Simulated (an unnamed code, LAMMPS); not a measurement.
# A ladder of settings on amorphous Hg33S25Se8 (66 atoms), part 2 of 3

One fixed geometry of amorphous Hg33S25Se8 (66 atoms) is solved on a ladder of settings. A setting counts as converged where the r.m.s. difference of forces stays under 1 % of the r.m.s. force.

unnamed code; Kohn-Sham DFT, PBE, PAW (set soft_2, large core), plane waves.

The cell: 33 Hg, 25 S and 8 Se. The quench rate of 100 K/ps is many orders above laboratory rates. The network of bonds at the start is that of the classical potential that made the cell. Only the Γ point is sampled, in a cell whose shortest periodic width is 12 Å. Spin–orbit coupling is left out.

So far. Step 4 (R2SCAN+rVV10 (small core, 500 eV)): Forces differ from the reference by 92 meV/Å r.m.s., 24 % of their size; the pressure by -2.6 GPa. It took 8.6 min and 16 cycles; the reference's time can't be set against it, since the two runs asked for unlike analyses.

**5. Own harder PAW set (690 eV)**

The potentials are swapped, which tests an error that a higher cutoff doesn't remove. The valence count goes from 594 to 938 electrons, so the frozen core changes too. Besides, the cutoff goes from 420 to 690 eV.

This step: Kohn-Sham DFT, PBE, PAW (dft set), plane waves (unnamed code).

Input file input.yaml:

```yaml
crystal:
  lattice:
    - [12.034, 0.0, 0.0]
    - [0.0, 12.034, 0.0]
    - [0.0, 0.0, 12.034]
  atoms:
    [... the 66 atom lines of step 3 ...]
kpoints:
  mp_grid: { grid: [1, 1, 1] }
hamiltonian:
  xc: pbe
  pseudopotentials: { kind: paw, source: dft }
scf:
  occupations: { method: gaussian, width: 0.025 }
output:
  forces: true
  stress: true
  populations: true
  dos:
    method: { smearing: { sigma: 0.1 } }
    de: 0.1
    projected: { site_lists: { Hg: [Hg], S: [S], Se: [Se] } }
  eigenvalues: true
```

Launch:

```sh
$ dft run input.yaml --threads 4 --pin off --max-ram 8192MiB --backend cpu --events-out ev --progress --plain --runs-dir out
```

Numbers of over 12 decimals in the logs are rounded to 6 here.

What it wrote:

```text
[...]
Crystal: 66 atoms, lattice volume = 1742.730 Å³
Basis set: ecut = 690 eV, 71711 PW (Γ), exchange–correlation on 240×240×240 points (8 copies of the dense FFT grid, shifted against one another)
Bands: 563, of which v1, the nominal top of the filled ones, is band 469 counted from 1 (468 counted from 0)
Symmetry: 1 space group operations
[...]
k-points: 1
[...]
SCF iter   1: F=—  HF=-523272.454354 eV  |F-HF|=—  |Δ(HF+E_count)|=         —  Δρ=3.51e-2  dr2=8.48e1  ethr=3.10e-3  ⟨swp⟩=7.0  Hψ=2199  notcnv=0  defer=38
[...]
SCF iter  18: F=—  HF=-523262.870111 eV  |F-HF|=—  |Δ(HF+E_count)|=   2.76e-8  Δρ=1.47e-6  dr2=1.17e-7  ethr=1.07e-11  ⟨swp⟩=13.0  Hψ=2928  notcnv=0
SCF iter  19: F=-523262.870111 eV  HF=-523262.870111 eV  |F-HF|=3.56e-8  |Δ(HF+E_count)|=   7.80e-9  Δρ=8.83e-7  dr2=4.10e-8  ethr=1.07e-11  ⟨swp⟩=3.0  Hψ=1484  notcnv=0
SCF 1 converged in 19 iterations: F = -523262.870111 eV  dr2 = 4.10e-8
[...]
SCF converged after 19 iterations
Free energy (F): -523262.870111 eV
[...]
Internal energy: -523262.834171 eV  (E = F + TS)
E sigma→0 (E₀):  -523262.852141 eV
Entropy (-TS):   -0.035940 eV (-0.545 meV/atom)
Fermi energy:    8.566010 eV
[...]
Σ components = -523262.870111   (vs F -523262.870111, Δ=0.00e0)
--- Forces (eV/Å), atoms counted from 1 ---
  atom   1  Hg    -0.23268931     0.00108410     0.30140481
  atom   2  Hg     0.07241388     0.24480801     0.66344726
  atom   3  Hg     0.35125567    -0.05038591    -0.10478736
  atom   4  Hg     0.61778151    -0.40974727     0.58381492
[...]
atom  66  Se     0.19720550     0.00997349    -0.11973057
  max |Σ_I F_I| component: 4.36e-5 eV/Å
--- Stress (GPa, compression-positive) ---
        0.701402       0.105704      -0.148899
        0.105704       0.956626       0.395506
       -0.148899       0.395506       1.833512
  P = ⅓ Tr σ = 1.1638 GPa (11.638 kbar)
--- Band table (eV) ---
[...]
--- Löwdin populations: 66 sites ---
  site symbol       q [e]
     0     Hg     19.1217
     1     Hg     19.0060
     2     Hg     19.0072
[...]
65     Se     16.5418
  spilling = 0.007020 (of n_electrons = 938.000000)
```

Run time: 4 min. Hardware: 4 threads of Arm Neoverse N1, shared host; peak memory 5.5 GiB.

Keys that differ from the reference: hamiltonian.pseudopotentials.core removed and hamiltonian.pseudopotentials.source = "dft".

Forces differ from the reference by 1.7 meV/Å r.m.s., 0.43 % of their size; the pressure by +0.034 GPa. It took 4 min and 19 cycles; the reference's time can't be set against it, since the two runs asked for unlike analyses.

**6. Functional revPBE**

This functional strengthens the gradient correction of exchange, which tends to weaken binding against PBE.

This step: Kohn-Sham DFT, revPBE, PAW (set soft_2, large core), plane waves (unnamed code).

input.yaml, the sections that differ from step 5:

```yaml
hamiltonian:
  xc: revpbe
  pseudopotentials: { kind: paw, core: large }
output:
  forces: true
  stress: true
  populations: true
  dos:
    method: { smearing: { sigma: 0.15 } }
    de: 0.1
    projected: { site_lists: { Hg: [Hg], S: [S], Se: [Se] } }
  eigenvalues: true
# crystal, kpoints, scf: as in step 5
```

What it wrote:

```text
[...]
Crystal: 66 atoms, lattice volume = 1742.730 Å³
Basis set: ecut = 420 eV, 34049 PW (Γ), exchange–correlation on 162×162×162 points (8 copies of the dense FFT grid, shifted against one another)
Bands: 363, of which v1, the nominal top of the filled ones, is band 297 counted from 1 (296 counted from 0)
Symmetry: 1 space group operations
[...]
k-points: 1
[...]
SCF iter   1: F=—  HF=-406898.595019 eV  |F-HF|=—  |Δ(HF+E_count)|=         —  Δρ=2.27e-2  dr2=1.71e1  ethr=3.10e-3  ⟨swp⟩=8.0  Hψ=1735  notcnv=0  defer=21
[...]
SCF iter  17: F=—  HF=-406895.501377 eV  |F-HF|=—  |Δ(HF+E_count)|=   3.36e-8  Δρ=1.71e-6  dr2=1.47e-7  ethr=5.81e-11  ⟨swp⟩=3.0  Hψ=594  notcnv=0  defer=55
SCF iter  18: F=-406895.501377 eV  HF=-406895.501377 eV  |F-HF|=4.92e-8  |Δ(HF+E_count)|=   9.31e-9  Δρ=1.05e-6  dr2=5.56e-8  ethr=1.68e-11  ⟨swp⟩=13.0  Hψ=2015  notcnv=0
SCF 1 converged in 18 iterations: F = -406895.501377 eV  dr2 = 5.56e-8
[...]
SCF converged after 18 iterations
Free energy (F): -406895.501377 eV
[...]
Internal energy: -406895.467650 eV  (E = F + TS)
E sigma→0 (E₀):  -406895.484514 eV
Entropy (-TS):   -0.033727 eV (-0.511 meV/atom)
Fermi energy:    6.873976 eV
[...]
Σ components = -406895.501377   (vs F -406895.501377, Δ=0.00e0)
--- Forces (eV/Å), atoms counted from 1 ---
  atom   1  Hg    -0.25759582    -0.00937871     0.30137816
  atom   2  Hg     0.07653087     0.24932544     0.69986939
  atom   3  Hg     0.35236885    -0.05264722    -0.06765888
  atom   4  Hg     0.63960476    -0.40779698     0.59924565
[...]
atom  66  Se     0.20368635     0.01270572    -0.13767776
  max |Σ_I F_I| component: 6.80e-5 eV/Å
--- Stress (GPa, compression-positive) ---
        2.172724       0.107692      -0.137460
        0.107692       2.444379       0.390688
       -0.137460       0.390688       3.307601
  P = ⅓ Tr σ = 2.6416 GPa (26.416 kbar)
--- Band table (eV) ---
[...]
--- Löwdin populations: 66 sites ---
  site symbol       q [e]
     0     Hg     11.1052
     1     Hg     10.9792
     2     Hg     10.9885
[...]
65     Se      6.5864
  spilling = 0.010368 (of n_electrons = 594.000000)
```

It took 89 s on 4 threads; peak memory 2.1 GiB; 5.1 min of CPU time.

Forces differ from the reference by 19 meV/Å r.m.s., 4.8 % of their size; the pressure by +1.5 GPa.

**7. Support functions medium**

With localised support functions most steps grow linearly with size, though the diagonalisation grows faster unless the density matrix is cut; this run measures error and cost at this size.

This step: Kohn-Sham DFT, PBE, PAW (set soft_2, large core), localised support functions (medium) (unnamed code).

input.yaml, the sections that differ from step 6:

```yaml
hamiltonian:
  xc: pbe
  pseudopotentials: { kind: paw, core: large }
scf:
  occupations: { method: gaussian, width: 0.025 }
  eigensolver: { kind: { support_functions: { accuracy: medium } } }
  max_iter: 150
output:
  forces: true
  stress: true
  populations: true
  dos:
    method: { smearing: { sigma: 0.1 } }
    de: 0.1
    projected: { site_lists: { Hg: [Hg], S: [S], Se: [Se] } }
  eigenvalues: true
# crystal, kpoints: as in step 6
```

What it wrote:

```text
Warning: scf.eigensolver.kind.support_functions: disabling space-group detection — the functions' gradient is summed over unrotated k-points, so no spatial operation reduces the k-mesh or symmetrises the density; time reversal is kept, so that k and −k are solved as one point where they differ and the mesh holds both, and exact exchange and, on two spinor components, a DFT+U term hold to it where the run has them: [...]
settings of this run that can trade accuracy for cost: scf.eigensolver.kind.support_functions [...]
[...]
Crystal: 66 atoms, lattice volume = 1742.730 Å³
Basis set: ecut = 420 eV, 34049 PW (Γ), exchange–correlation on 162×162×162 points (8 copies of the dense FFT grid, shifted against one another)
Bands: 357, of which v1, the nominal top of the filled ones, is band 297 counted from 1 (296 counted from 0)
Symmetry: 1 space group operations
k-points: 1
[...]
SCF iter   1: F=—  HF=-406383.920274 eV  |F-HF|=—  |Δ(HF+E_count)|=         —  Δρ=4.11e-2  dr2=6.10e1  ethr=1.00e-1
[...]
SCF iter  15: F=—  HF=-406456.039549 eV  |F-HF|=—  |Δ(HF+E_count)|=   5.13e-3  Δρ=6.69e-6  dr2=2.44e-6  ethr=1.94e-9  κ⁻¹=3.1e-5(r=7)
SCF iter  16: F=-406456.043982 eV  HF=-406456.043982 eV  |F-HF|=4.25e-8  |Δ(HF+E_count)|=   4.43e-3  Δρ=3.46e-6  dr2=4.47e-7  ethr=4.11e-10
SCF 1 converged in 16 iterations: F = -406456.131431 eV  dr2 = 4.47e-7
[...]
output.dos: on the support functions the solved levels are converged up to 3.373 eV from the Fermi level, so that the curves end at 2.797 eV, below the run's highest bands: a larger scf.n_extra_bands or scf.max_iter (beside forces or a stress its default or more) can extend them
SCF converged after 16 iterations
Stability not checked: this state was not tested for a lower state beside it, because the mixer in use, unlike msr1, does not test its closes by its own steps (another_mixer; see scf.mixing.algorithm and scf.lower_state_search)
Free energy (F): -406456.131431 eV
[...]
Internal energy: -406456.095469 eV  (E = F + TS)
E sigma→0 (E₀):  -406456.113450 eV
Entropy (-TS):   -0.035962 eV (-0.545 meV/atom)
Fermi energy:    6.763738 eV
[...]
Σ components = -406456.131431   (vs F -406456.131431, Δ=0.00e0)
--- Forces (eV/Å), atoms counted from 1 ---
  atom   1  Hg    -0.23079179     0.00123560     0.30595209
  atom   2  Hg     0.06998569     0.24542148     0.66163185
  atom   3  Hg     0.35454269    -0.04905309    -0.10755075
  atom   4  Hg     0.61692667    -0.40929409     0.58495944
[...]
atom  66  Se     0.19574205     0.00311819    -0.11762618
  max |Σ_I F_I| component: 7.21e-3 eV/Å
--- Stress (GPa, compression-positive) ---
        0.682559       0.108286      -0.145733
        0.108286       0.933818       0.396054
       -0.145733       0.396054       1.812927
  P = ⅓ Tr σ = 1.1431 GPa (11.431 kbar)
--- Band table (eV) ---
[...]
--- Löwdin populations: 66 sites ---
  site symbol       q [e]
     0     Hg     11.1127
     1     Hg     10.9843
     2     Hg     10.9949
[...]
65     Se      6.5806
  spilling = 0.010582 (of n_electrons = 594.000000)
[...]
```

It took 5.9 min on 4 threads; peak memory 3.1 GiB.

The program notes that the band table was not solved further than the SCF left it and it switched symmetry off.

Keys that differ from the reference: support_functions.accuracy = "medium" and scf.max_iter = 150.

Forces differ from the reference by 1.0 meV/Å r.m.s., 0.26 % of their size, well within a tolerance of 1 %; the energy by -1.4 meV/atom. It took 5.9 min and 16 cycles; the reference's time can't be set against it, since the two runs asked for unlike analyses.

**8. Cutoff 600 eV**

A higher cutoff tests whether the basis of the reference is converged. It goes from 420 to 600 eV.

This step: Kohn-Sham DFT, PBE, PAW (set soft_2, large core), plane waves (unnamed code).

input.yaml, the sections that differ from step 7:

```yaml
scf:
  occupations: { method: gaussian, width: 0.025 }
output:
  forces: true
  stress: true
  populations: true
  dos:
    method: { smearing: { sigma: 0.15 } }
    de: 0.1
    projected: { site_lists: { Hg: [Hg], S: [S], Se: [Se] } }
  eigenvalues: true
basis:
  ecutwfc: "600 eV"
# crystal, kpoints, hamiltonian: as in step 7
```

What it wrote:

```text
[...]
Crystal: 66 atoms, lattice volume = 1742.730 Å³
Basis set: ecut = 600 eV, 57873 PW (Γ), exchange–correlation on 200×200×200 points (8 copies of the dense FFT grid, shifted against one another)
Bands: 363, of which v1, the nominal top of the filled ones, is band 297 counted from 1 (296 counted from 0)
Symmetry: 1 space group operations
[...]
k-points: 1
[...]
SCF iter   1: F=—  HF=-406459.279479 eV  |F-HF|=—  |Δ(HF+E_count)|=         —  Δρ=2.17e-2  dr2=1.69e1  ethr=3.10e-3  ⟨swp⟩=8.0  Hψ=1749  notcnv=0  defer=27
[...]
SCF iter  17: F=—  HF=-406456.105147 eV  |F-HF|=—  |Δ(HF+E_count)|=   2.01e-8  Δρ=1.44e-6  dr2=1.22e-7  ethr=5.81e-11  ⟨swp⟩=3.0  Hψ=615  notcnv=0  defer=55
SCF iter  18: F=-406456.105147 eV  HF=-406456.105147 eV  |F-HF|=4.21e-8  |Δ(HF+E_count)|=   6.69e-9  Δρ=1.03e-6  dr2=4.83e-8  ethr=1.68e-11  ⟨swp⟩=16.0  Hψ=2125  notcnv=0
SCF 1 converged in 18 iterations: F = -406456.105147 eV  dr2 = 4.83e-8
[...]
SCF converged after 18 iterations
Free energy (F): -406456.105147 eV
[...]
Internal energy: -406456.069101 eV  (E = F + TS)
E sigma→0 (E₀):  -406456.087124 eV
Entropy (-TS):   -0.036046 eV (-0.546 meV/atom)
Fermi energy:    6.763341 eV
[...]
Σ components = -406456.105147   (vs F -406456.105147, Δ=0.00e0)
--- Forces (eV/Å), atoms counted from 1 ---
  atom   1  Hg    -0.23074096     0.00153838     0.30414904
  atom   2  Hg     0.07106788     0.24581226     0.66136230
  atom   3  Hg     0.35393558    -0.04872282    -0.10752664
  atom   4  Hg     0.61639095    -0.40953857     0.58469664
[...]
atom  66  Se     0.19732984     0.00531919    -0.11891880
  max |Σ_I F_I| component: 2.54e-5 eV/Å
--- Stress (GPa, compression-positive) ---
        0.664192       0.107711      -0.147162
        0.107711       0.916606       0.396114
       -0.147162       0.396114       1.795276
  P = ⅓ Tr σ = 1.1254 GPa (11.254 kbar)
--- Band table (eV) ---
[...]
--- Löwdin populations: 66 sites ---
  site symbol       q [e]
     0     Hg     11.1128
     1     Hg     10.9842
     2     Hg     10.9949
[...]
65     Se      6.5805
  spilling = 0.010596 (of n_electrons = 594.000000)
```

Wall time 2 min (4 threads); peak memory 3.2 GiB; 7.6 min of CPU time.

Forces differ from the reference by 0.30 meV/Å r.m.s., 0.076 % of their size, well within a tolerance of 1 %; the energy by -1.0 meV/atom.

**9. Functional LDA (small core)**

LDA has no gradient correction and tends to overbind. Besides, the potentials change from large to small cores.

This step: Kohn-Sham DFT, LDA, PAW (set soft_2), plane waves (unnamed code).

input.yaml, the sections that differ from step 8:

```yaml
hamiltonian:
  xc: lda
output:
  forces: true
  stress: true
  populations: true
  dos:
    method: { smearing: { sigma: 0.08 } }
    de: 0.1
    projected: { site_lists: { Hg: [Hg], S: [S], Se: [Se] } }
  eigenvalues: true
# crystal, kpoints, scf: as in step 8
# basis: removed
```

What it wrote:

```text
[...]
Crystal: 66 atoms, lattice volume = 1742.730 Å³
Basis set: ecut = 420 eV, 34049 PW (Γ)
Bands: 563, of which v1, the nominal top of the filled ones, is band 469 counted from 1 (468 counted from 0)
Symmetry: 1 space group operations
[...]
k-points: 1
[...]
SCF iter   1: F=—  HF=-511031.515790 eV  |F-HF|=—  |Δ(HF+E_count)|=         —  Δρ=8.52e-3  dr2=3.38e0  ethr=1.77e-3  ⟨swp⟩=6.0  Hψ=1978  notcnv=0  defer=12
[...]
SCF iter  18: F=—  HF=-511031.090914 eV  |F-HF|=—  |Δ(HF+E_count)|=   5.09e-8  Δρ=2.22e-6  dr2=2.66e-7  ethr=6.42e-11  ⟨swp⟩=2.0  Hψ=568  notcnv=0  defer=83
SCF iter  19: F=-511031.090914 eV  HF=-511031.090914 eV  |F-HF|=8.21e-8  |Δ(HF+E_count)|=   2.18e-8  Δρ=1.32e-6  dr2=9.45e-8  ethr=1.07e-11  ⟨swp⟩=9.0  Hψ=2432  notcnv=0
SCF 1 converged in 19 iterations: F = -511031.090914 eV  dr2 = 9.45e-8
[...]
SCF converged after 19 iterations
Free energy (F): -511031.090914 eV
[...]
Internal energy: -511031.051052 eV  (E = F + TS)
E sigma→0 (E₀):  -511031.070983 eV
Entropy (-TS):   -0.039862 eV (-0.604 meV/atom)
Fermi energy:    8.094022 eV
[...]
Σ components = -511031.090914   (vs F -511031.090914, Δ=0.00e0)
--- Forces (eV/Å), atoms counted from 1 ---
  atom   1  Hg    -0.11961770     0.05751896     0.37439285
  atom   2  Hg     0.02533466     0.19311624     0.48309945
  atom   3  Hg     0.41644995     0.01680167    -0.33870729
  atom   4  Hg     0.53151052    -0.43229939     0.51657458
[...]
atom  66  Se     0.13270479    -0.07298051     0.00840434
  max |Σ_I F_I| component: 6.12e-5 eV/Å
--- Stress (GPa, compression-positive) ---
       -4.353277       0.133178      -0.125335
        0.133178      -4.167318       0.445111
       -0.125335       0.445111      -3.196320
  P = ⅓ Tr σ = -3.9056 GPa (-39.056 kbar)
--- Band table (eV) ---
[...]
--- Löwdin populations: 66 sites ---
  site symbol       q [e]
     0     Hg     19.1507
     1     Hg     19.0267
     2     Hg     19.0322
[...]
65     Se     16.5189
  spilling = 0.007708 (of n_electrons = 938.000000)
```

Run time: 1.7 min. Hardware: 4 threads; peak memory 2.6 GiB.

Keys that differ from the reference: hamiltonian.pseudopotentials.core removed, hamiltonian.pseudopotentials.kind removed and hamiltonian.xc = "lda".

Forces differ from the reference by 86 meV/Å r.m.s., 22 % of their size; the pressure by -5.0 GPa.

**10. All settings compared**

Each row is set against the plane-wave reference (Kohn-Sham DFT, PBE, PAW (set soft_2, large core), plane waves; r.m.s. force component 0.391 eV/Å). Energies are set beside the reference only for runs with its functional, potentials and electron count. The program adds a Pulay correction for the finite basis to its stress, so pressure follows the cutoff otherwise than in a code without one. Times are for 4 threads of Arm Neoverse N1, shared host. The reference's time includes ELF and grids, which some other runs skip.

```csv
run,"Δ force, r.m.s. (meV/Å)",share of r.m.s. force (%),Δ energy (meV/atom),Δ pressure (GPa),cycles,time,host memory (GiB)
reference,-,-,-,-,18,90 s,2.1
"r2SCAN+rVV10 (small core, 500 eV)",92.4,23.7,-,-2.59,16,8.6 min,6.3
own harder PAW set (690 eV),1.69,0.432,-,0.0344,19,4 min,5.5
functional revPBE,18.8,4.82,-,1.51,18,89 s,2.1
support functions medium,1.01,0.259,-1.42,0.0137,16,5.9 min,3.1
cutoff 600 eV,0.299,0.0765,-1.02,-0.0041,18,2 min,3.2
functional LDA (small core),85.6,21.9,-,-5.04,19,1.7 min,2.6
```

(Part 2 of 3 ends here.)

[Logs are printed without paths, hosts, clocks, repeated set-up lines and the standing remarks that a program may print on its own settings, such as how far it seeks lower states.]

[Hosts, paths, dates, database ids (printed as entryN), source tags and the programs' standing remarks are cut or masked in the printed files.]
